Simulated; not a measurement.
# Simulated STM of Pd(511)

What would an STM show on Pd(511) at several biases?

Calculated with an electronic-structure code; plane-wave DFT, PBE-D3(BJ), built-in PAW, in the first sound run; inputs show where later runs differ.

This is a report of a sequence of runs, with most program output left out.

## Step 1: Set-up

The cell holds 11 atoms: 11 Pd. Its edges and angles: a = 2.751 Å, b = 7.278 Å, c = 24.486 Å, α = 90.0°, β = 90.0°, γ = 100.9°. Vacuum lies along c.

## Step 2: Relaxing the slab

The structure is relaxed first, because levels and dipoles at a surface follow the positions of the outer atoms.

input.yaml reads:

```yaml
crystal:
  lattice:
    - [2.75064538, 0.0, 0.0]
    - [-1.37532269, 7.14638632, 0.0]
    - [0.0, 0.0, 24.4863084905]
  atoms:
    - { symbol: Pd, position: [0.55555556, 0.11111111, 0.3471327662] }
    - { symbol: Pd, position: [0.74074074, 0.48148148, 0.3777062129] }
    - { symbol: Pd, position: [0.92592593, 0.85185185, 0.4082796597] }
    - { symbol: Pd, position: [0.11111111, 0.22222222, 0.4388531065] }
    - { symbol: Pd, position: [0.2962963, 0.59259259, 0.4694265532] }
    - { symbol: Pd, position: [0.48148148, 0.96296296, 0.5] }
    - { symbol: Pd, position: [0.66666667, 0.33333333, 0.5305734468] }
    - { symbol: Pd, position: [0.85185185, 0.7037037, 0.5611468935] }
    - { symbol: Pd, position: [0.03703704, 0.07407407, 0.5917203403] }
    - { symbol: Pd, position: [0.22222222, 0.44444444, 0.6222937871] }
    - { symbol: Pd, position: [0.40740741, 0.81481481, 0.6528672338] }
kpoints:
  mp_grid: { grid: [10, 4, 1] }
hamiltonian:
  xc: pbe
  dispersion: d3bj
scf:
  occupations: { method: fermi_dirac, width: 0.1 }
  convergence: { dr2_threshold: 1.0e-08 }
efield:
  axis: 3
  dipole_correction: true
  ramp_position: 0.97
  ramp_width: 0.06
relax:
  f_tol: 0.015
  max_steps: 90
  constraints: [{ sites: [0, 1, 2] }]
output:
  write_potential: true
  write_density: true
  volumetric_format: npy
```

Launch:

```bash
$ dft run input.yaml --threads 4 --pin off --max-ram 6144MiB --backend cpu --events-out ev --progress --plain --runs-dir out
```

Elapsed: 2.5 min, on 4 threads of AMD EPYC 7R43, shared host; peak memory 1.8 GiB.

Step by step:

| step | energy less that of the first step (eV) | largest force component (eV/Å) |
| --- | --- | --- |
| 1 | 0.0000 | 0.3945 |
| 2 | -0.0382 | 0.1226 |
| 3 | -0.0399 | 0.0108 |

The atoms that moved most (Å):

| atom | dx | dy | dz | length |
| --- | --- | --- | --- | --- |
| Pd9 | 0.002 | 0.073 | 0.112 | 0.133 |
| Pd6 | 0.001 | 0.032 | 0.039 | 0.051 |
| Pd11 | 0.003 | -0.014 | -0.048 | 0.050 |
| Pd10 | 0.002 | 0.030 | 0.024 | 0.038 |
| Pd8 | 0.003 | 0.022 | -0.021 | 0.030 |
| Pd7 | 0.001 | 0.006 | 0.020 | 0.021 |
| Pd5 | 0.001 | 0.019 | -0.002 | 0.019 |
| Pd4 | 0.000 | 0.003 | 0.012 | 0.012 |

Final coordinates:

```cif
data_structure
_symmetry_space_group_name_H-M 'P 1'
_symmetry_Int_Tables_number 1
_cell_length_a 2.7506
_cell_length_b 7.2775
_cell_length_c 24.4863
_cell_angle_alpha 90.000
_cell_angle_beta 90.000
_cell_angle_gamma 100.893
_cell_volume 481.33
loop_
_atom_site_label
_atom_site_type_symbol
_atom_site_fract_x
_atom_site_fract_y
_atom_site_fract_z
_atom_site_occupancy
Pd1 Pd 0.55556 0.11111 0.34713 1
Pd2 Pd 0.74074 0.48148 0.37771 1
Pd3 Pd 0.92593 0.85185 0.40828 1
Pd4 Pd 0.11115 0.22266 0.43933 1
Pd5 Pd 0.29800 0.59523 0.46933 1
Pd6 Pd 0.48417 0.96747 0.50161 1
Pd7 Pd 0.66754 0.33420 0.53139 1
Pd8 Pd 0.85440 0.70671 0.56028 1
Pd9 Pd 0.04297 0.08430 0.59628 1
Pd10 Pd 0.22517 0.44858 0.62326 1
Pd11 Pd 0.40750 0.81290 0.65092 1
```

Numbers from this step:

```yaml
energy_at_zero_smearing: -76702.6737 eV
work_function_upper_face: 4.997 eV
work_function_lower_face: 4.957 eV
dipole_along_the_normal: -0.004410 e·Å
step_between_the_vacuum_levels: 0.04059 eV
```

The relaxation took 3 steps and lowered the energy by 0.040 eV; the largest force on the free atoms ends at 0.011 eV/Å.

The work function of the upper face is 5.00 eV.

## Step 3: Images and spectra

This step: plane-wave DFT, PBE-D3(BJ), built-in PAW; Tersoff-Hamann images.

In the Tersoff-Hamann model the current follows the density of the states between the Fermi level and the bias, at the tip's place. That density is a faint tail, so the mesh is dense, empty bands are added and converged tightly, and narrow windows give the spectrum.

input.yaml reads:

```yaml
crystal:
  lattice:
    - [2.75064538, 0.0, 0.0]
    - [-1.37532269, 7.14638632, 0.0]
    - [0.0, 0.0, 24.4863084905]
  atoms:
    - { symbol: Pd, position: [0.555555555, 0.11111111, 0.3471327662] }
    - { symbol: Pd, position: [0.74074074, 0.48148148, 0.3777062129] }
    - { symbol: Pd, position: [0.925925925, 0.85185185, 0.4082796597] }
    - { symbol: Pd, position: [0.1111504111, 0.2226629533, 0.4393293644] }
    - { symbol: Pd, position: [0.2979960678, 0.5952288183, 0.4693340656] }
    - { symbol: Pd, position: [0.4841703612, 0.9674720236, 0.5016053182] }
    - { symbol: Pd, position: [0.6675443454, 0.3342028295, 0.5313864183] }
    - { symbol: Pd, position: [0.8544046378, 0.7067132034, 0.5602768121] }
    - { symbol: Pd, position: [0.0429733282, 0.084299635, 0.5962766156] }
    - { symbol: Pd, position: [0.2251703197, 0.4485803068, 0.6232561596] }
    - { symbol: Pd, position: [0.4075044514, 0.8129025099, 0.6509239334] }
kpoints:
  mp_grid: { grid: [22, 8, 1] }
hamiltonian:
  xc: pbe
  dispersion: d3bj
scf:
  occupations: { method: fermi_dirac, width: 0.05 }
  convergence: { dr2_threshold: 1.0e-09 }
  n_extra_bands: 23
efield:
  axis: 3
  dipole_correction: true
  ramp_position: 0.97
  ramp_width: 0.06
output:
  band_densities:
    - { e_range: [-0.2, 0] }
    - { e_range: [-0.7, 0] }
    - { e_range: [-1.5, 0] }
    - { e_range: [0, 0.2] }
    - { e_range: [0, 0.7] }
    - { e_range: [0, 1.5] }
    - { e_range: [-2.0, -1.8] }
    - { e_range: [-1.8, -1.6] }
    - { e_range: [-1.6, -1.4] }
    - { e_range: [-1.4, -1.2] }
    - { e_range: [-1.2, -1.0] }
    - { e_range: [-1.0, -0.8] }
    - { e_range: [-0.8, -0.6] }
    - { e_range: [-0.6, -0.4] }
    - { e_range: [-0.4, -0.2] }
    - { e_range: [0.2, 0.4] }
    - { e_range: [0.4, 0.6] }
    - { e_range: [0.6, 0.8] }
    - { e_range: [0.8, 1.0] }
    - { e_range: [1.0, 1.2] }
    - { e_range: [1.2, 1.4] }
    - { e_range: [1.4, 1.6] }
    - { e_range: [1.6, 1.8] }
    - { e_range: [1.8, 2.0] }
  band_residual_tolerance: 0.0001
  dos: { projected: true, e_range: [-5, 4] }
  write_potential: true
  write_density: true
  volumetric_format: npy
```

Run time: 5.4 min. Hardware: 4 threads; peak memory 5.2 GiB.

This step gave:

* energy at zero smearing: -76702.6092 eV
* work function, upper face: 5.011 eV
* work function, lower face: 4.972 eV
* dipole along the normal: -0.004306 e·Å
* decay constant at -0.2 V: 1.222 Å⁻¹
* decay constant at -0.7 V: 1.259 Å⁻¹
* decay constant at -1.5 V: 1.285 Å⁻¹
* decay constant at +0.2 V: 1.189 Å⁻¹
* decay constant at +0.7 V: 1.168 Å⁻¹
* decay constant at +1.5 V: 1.068 Å⁻¹
* step between the vacuum levels: 0.03964 eV

Tip height over the top atom over a1 and a2. Constant current at the density 1.087e-04 e/Å^3, sample bias +0.7 V.

Values in Å, 12 rows by 16 columns, each cell a mean:
```
3.15 3.15 3.16 3.17 3.18 3.18 3.19 3.19 3.19 3.19 3.18 3.18 3.17 3.16 3.15 3.15
3.26 3.27 3.27 3.28 3.29 3.29 3.30 3.30 3.30 3.29 3.28 3.28 3.27 3.26 3.26 3.26
3.28 3.28 3.29 3.29 3.30 3.30 3.30 3.30 3.30 3.29 3.29 3.28 3.28 3.27 3.27 3.27
3.20 3.20 3.21 3.22 3.22 3.22 3.22 3.22 3.22 3.21 3.20 3.20 3.19 3.19 3.19 3.19
3.05 3.06 3.06 3.07 3.07 3.07 3.07 3.07 3.06 3.05 3.05 3.04 3.04 3.04 3.04 3.04
2.87 2.88 2.89 2.89 2.89 2.89 2.89 2.88 2.87 2.87 2.86 2.86 2.86 2.86 2.86 2.87
2.72 2.72 2.73 2.73 2.73 2.73 2.72 2.72 2.71 2.70 2.70 2.69 2.69 2.70 2.70 2.71
2.58 2.59 2.59 2.59 2.59 2.58 2.58 2.57 2.56 2.56 2.55 2.55 2.55 2.56 2.57 2.57
2.47 2.47 2.47 2.47 2.47 2.47 2.46 2.46 2.45 2.45 2.44 2.44 2.45 2.45 2.46 2.46
2.47 2.47 2.47 2.47 2.47 2.47 2.47 2.47 2.47 2.47 2.47 2.47 2.47 2.47 2.47 2.47
2.66 2.66 2.66 2.67 2.67 2.68 2.69 2.69 2.69 2.69 2.69 2.69 2.68 2.68 2.67 2.67
2.93 2.94 2.94 2.95 2.96 2.97 2.97 2.98 2.98 2.98 2.97 2.97 2.96 2.95 2.94 2.94
```
Columns: a1 from 0 to 0.95; rows upwards: a2 from 0 to 0.96.

Tip height over the top atom over a1 and a2. Constant current at the density 1.021e-06 e/Å^3, sample bias +0.7 V.

Ten even steps from '_' (4.61 Å) to '@' (5.22 Å):
```
%%%%%%%%%%%%%%%%%%%%%%%%%%%%%%%%%%%%%%%%
%%%%%%%%%%%%%%%%%%%%%%%%%%%%%%%%%%%%%%%%
@@@@@@@@@@@@@@@@@@@@@@@@@@@@@@@@@@@@@@@@
@@@@@@@@@@@@@@@@@@@@@@@@@@@@@@@@@@@@@@@@
@@@@@@@@@@@@@@@@@@@@@@@@@@@@@@@@@@@@@@@@
@@@@@@@@@@@@@@@@@@@@@@@@@@@@@@@@@@@@@@@@
@@@@@@@@@@@@@@@@@@@@@@@@@@@@@@@@@@@@@@@@
@@@@@@@@@@@@@@@@@@@@@@@@@@@@@@@@@@@@@@@@
%%%%%%%%%%%%%%%%%%%%%%%%%%%%%%%%%%%%%%%%
########################################
****************************************
++++++++++++++++++++++++++++++++++++++++
========================================
----------------------------------------
::::::::::::::::::::::::::::::::::::::::
........................................
________________________________________
________________________________________
________________________________________
________________________________________
........................................
----------------------------------------
========================================
++++++++++++++++++++++++++++++++++++++++
********##########################******
```
Columns: a1 from 0 to 0.95; rows upwards: a2 from 0 to 0.96.

Tip height over the top atom over a1 and a2. Constant current at the density 3.403e-04 e/Å^3, sample bias +1.5 V.

Ten even steps from '_' (2.44 Å) to '@' (3.31 Å):
```
############%%%%%%%%%%%%%%%%############
%%%%%%%%%%%%%%%%%%%%%%%%%%%%%%%%%%%%%%%%
@@@@@@@@@@@@@@@@@@@@@@@@@@@@@@@@@@@@@@@@
@@@@@@@@@@@@@@@@@@@@@@@@@@@@@@@@@@@@@@@@
@@@@@@@@@@@@@@@@@@@@@@@@@@@@@@@@@@@@@@@@
@@@@@@@@@@@@@@@@@@@@@@@@@@@@@@@@@@@@@@@@
@@@@@@@@@@@@@@@@@@@@@@@@@@@@@@@@@@@@@@@@
%%%%%%%%%%%%%%%%%%%%%%%%%%%%%%%%%%%%%%%%
######%%%%%%%%%%%%%%%%##################
**######################****************
++********************++++++++++++++++++
++++++++++++++++++++++==================
========================--------------==
----------------------------------------
::::::::::::::::::::::::::::::::::::::::
........................................
................________________________
________________________________________
________________________________________
________________________________________
........................................
::::::::::::::::::::::::::::::::::::::::
--------------==================--------
++++++++++++++++++++++++++++++++++++++++
******************######****************
```
Columns: a1 from 0 to 0.95; rows upwards: a2 from 0 to 0.96.

Tip height over the top atom over a1 and a2. Constant current at the density 2.578e-07 e/Å^3, sample bias -0.2 V.

Values in Å, 12 rows by 16 columns, each cell a mean:
```
5.14 5.14 5.14 5.14 5.15 5.15 5.15 5.15 5.15 5.15 5.15 5.15 5.14 5.14 5.14 5.14
5.21 5.21 5.21 5.21 5.21 5.22 5.22 5.22 5.22 5.21 5.21 5.21 5.21 5.21 5.21 5.21
5.21 5.21 5.22 5.22 5.22 5.22 5.22 5.22 5.22 5.22 5.22 5.22 5.21 5.21 5.21 5.21
5.16 5.16 5.16 5.16 5.17 5.17 5.17 5.17 5.17 5.16 5.16 5.16 5.16 5.16 5.16 5.16
5.06 5.06 5.06 5.06 5.06 5.06 5.06 5.06 5.06 5.06 5.06 5.06 5.05 5.05 5.05 5.06
4.92 4.92 4.92 4.92 4.92 4.92 4.92 4.92 4.92 4.92 4.91 4.91 4.91 4.91 4.91 4.92
4.76 4.77 4.77 4.77 4.77 4.77 4.77 4.76 4.76 4.76 4.76 4.76 4.76 4.76 4.76 4.76
4.64 4.64 4.64 4.64 4.64 4.64 4.64 4.64 4.64 4.64 4.64 4.64 4.64 4.64 4.64 4.64
4.59 4.59 4.59 4.59 4.59 4.59 4.59 4.59 4.59 4.59 4.59 4.59 4.59 4.59 4.59 4.59
4.67 4.66 4.67 4.67 4.67 4.67 4.67 4.67 4.67 4.67 4.67 4.67 4.67 4.67 4.67 4.67
4.83 4.83 4.83 4.83 4.84 4.84 4.84 4.84 4.84 4.84 4.84 4.84 4.84 4.84 4.84 4.83
5.01 5.01 5.01 5.01 5.01 5.02 5.02 5.02 5.02 5.02 5.02 5.02 5.01 5.01 5.01 5.01
```
Columns: a1 from 0 to 0.95; rows upwards: a2 from 0 to 0.96.

Density over a1 and a2. Constant height 5 Å over the top atom, sample bias +1.5 V.

Ten even steps from '0' (2.52 × 1e-6 e/Å³) to '9' (7.46 × 1e-6 e/Å³):
```
66666666666666666666
88888888888888888888
99999999999999999999
99999999999999999999
99999999999999999999
99999999999999999999
99999999999999999999
88888888888888888888
77777777777777777777
55555555555555555555
44444444444444444444
33333333333333333333
22222222222222222222
11111111111111111111
00000000000000000000
00000000000000000000
00000000000000000000
00000000000000000000
00000000000000000000
00000000000000000000
11111111111111111111
11111111111111111111
33333333333333333333
44444444444444444444
55555555555555555555
```
Columns: a1 from 0 to 0.95; rows upwards: a2 from 0 to 0.96.

The local density of states 4 A over the top atom by energy, zero at the Fermi level; values in e/(Å³ eV):

| energy (eV) | mean over the cell | over Pd (atom 11) |
| --- | --- | --- |
| -1.90 | 1.9e-6 | 3.2e-6 |
| -1.70 | 3.0e-6 | 4.9e-6 |
| -1.50 | 4.1e-6 | 7.2e-6 |
| -1.30 | 4.0e-6 | 6.8e-6 |
| -1.10 | 4.3e-6 | 7.4e-6 |
| -0.90 | 9.6e-6 | 1.9e-5 |
| -0.70 | 1.5e-5 | 3.1e-5 |
| -0.50 | 1.1e-5 | 2.2e-5 |
| -0.30 | 1.6e-5 | 3.2e-5 |
| -0.10 | 1.5e-5 | 3.1e-5 |
| 0.10 | 1.5e-5 | 2.9e-5 |
| 0.30 | 1.7e-5 | 3.0e-5 |
| 0.50 | 1.7e-5 | 3.2e-5 |
| 0.70 | 1.2e-5 | 2.1e-5 |
| 0.90 | 4.5e-5 | 7.7e-5 |
| 1.10 | 1.8e-5 | 3.1e-5 |
| 1.30 | 5.7e-5 | 9.7e-5 |
| 1.50 | 6.2e-5 | 1.0e-4 |
| 1.70 | 4.8e-5 | 7.7e-5 |
| 1.90 | 7.6e-5 | 1.3e-4 |

States from 0 to 0.7 eV. The planar mean of the window's density by height over the top atom:

| height over the top atom (Å) | planar mean of the window's density (e/Å³) |
| --- | --- |
| 1.50 | 0.00260 |
| 1.75 | 0.00159 |
| 2.00 | 9.5e-4 |
| 2.25 | 5.6e-4 |
| 2.50 | 3.3e-4 |
| 2.75 | 1.9e-4 |
| 3.00 | 1.1e-4 |
| 3.25 | 6.2e-5 |
| 3.50 | 3.5e-5 |
| 3.75 | 2.0e-5 |
| 4.00 | 1.1e-5 |
| 4.25 | 6.1e-6 |
| 4.50 | 3.4e-6 |
| 4.75 | 1.9e-6 |
| 5.00 | 1.0e-6 |
| 5.25 | 5.6e-7 |
| 5.50 | 3.1e-7 |
| 5.75 | 1.7e-7 |
| 6.00 | 9.4e-8 |
| 6.25 | 5.2e-8 |
| 6.50 | 2.9e-8 |
| 6.75 | 1.6e-8 |
| 7.00 | 9.1e-9 |

Projected DOS per atom over height of the atomic layer and energy from the Fermi level. Layers: Pd Pd Pd Pd Pd Pd Pd Pd Pd Pd Pd from below.

Ten even steps from '0' (0.01 states/eV) to '9' (3.05 states/eV), each cell a mean:
```
00000000000
00000000000
00000000000
00000000000
00000000000
00000000000
00000000000
00000000000
00000000010
54555555545
87875866777
99655455689
98755565789
88545554688
97654444679
77767876776
66756766766
55555554656
35565346454
23686567643
12377877321
01246565210
```
Columns: height of the atomic layer (Å) from 8.5 to 15.9 (not evenly spaced); rows upwards: energy from the Fermi level (eV) from -4.97 to 3.92.

Band density in the ca plane at fractional y = 0.084, with atoms of Pd within 0.2 Å of it.

Ten steps, logarithmic in the rise over the least value, from '0' (0.00 Å⁻³) to '9' (0.28 Å⁻³), each cell a mean:
```
00000012344420134321111147998521000000000000
00000123578741122213432125776420000000000000
00000125799862001125653212333210000000000000
00000135899963000136764201111100000000000000
00000124789852011125543113443210000000000000
00000123567641123212322136786421000000000000
00000012233310134421110148998521000000000000
00000011111100234421000148998531000000000000
```
Columns run along c (16.0 Å, from fractional 0.20 to 0.86 of the cell), rows up along a (2.8 Å). Atoms in or near the plane, at fractional coordinates: Pd at (0.35, 0.56), Pd at (0.60, 0.04).

Band density in the ca plane at fractional y = 0.084, with atoms of Pd within 0.2 Å of it.

Ten steps, logarithmic in the rise over the least value, from '0' (0.0 Å⁻³) to '9' (1.1 Å⁻³), each cell a mean:
```
00000012344321234321221147887531000000000000
00000124677742122223442125665421000000000000
00000125799963111124553112333211000000000000
00000135899973100125653201121111000000000000
00000125789863111124553113443211000000000000
00000123567641123222332136776421000000000000
00000012333311234321111148998631000000000000
00000012222111244321000158998631000000000000
```
Columns run along c (16.0 Å, from fractional 0.20 to 0.86 of the cell), rows up along a (2.8 Å). Atoms in or near the plane, at fractional coordinates: Pd at (0.35, 0.56), Pd at (0.60, 0.04).

Band density in the ca plane at fractional y = 0.084, with atoms of Pd within 0.2 Å of it.

Values in Å⁻³, 5 rows by 16 columns, each cell a mean:
```
0.0 0.0 0.0 0.3 0.1 0.1 0.1 0.1 0.1 0.8 0.5 0.0 0.0 0.0 0.0 0.0
0.0 0.0 0.1 1.4 0.8 0.0 0.0 0.2 0.0 0.1 0.1 0.0 0.0 0.0 0.0 0.0
0.0 0.0 0.1 1.6 0.9 0.0 0.0 0.2 0.0 0.1 0.1 0.0 0.0 0.0 0.0 0.0
0.0 0.0 0.1 0.4 0.2 0.0 0.1 0.1 0.1 0.6 0.4 0.0 0.0 0.0 0.0 0.0
0.0 0.0 0.0 0.1 0.0 0.1 0.1 0.0 0.1 1.6 1.0 0.0 0.0 0.0 0.0 0.0
```
Columns run along c (16.0 Å, from fractional 0.20 to 0.86 of the cell), rows up along a (2.8 Å). Atoms in or near the plane, at fractional coordinates: Pd at (0.35, 0.56), Pd at (0.60, 0.04).

By hand: a state at energy E under a flat barrier decays with κ = 0.512 √(barrier in eV) Å⁻¹. For the window at +0.2 V the mean barrier is 5.01 − (+0.10) = 4.91 eV, so κ = 1.14 Å⁻¹ for states at the zone centre; the fit gives 1.19 Å⁻¹. It is larger, as for states with momentum along the surface, which decay faster.

Over the biases and setpoints the corrugation runs from 0.52 to 1.0 Å.

[end of part 1 of 2]

[Logs are printed without paths, hosts, clocks, repeated set-up lines and the standing remarks that a program may print on its own settings, such as how far it seeks lower states.]

[Hosts, paths, dates, database ids (printed as entryN), source tags and the programs' standing remarks are cut or masked in the printed files.]
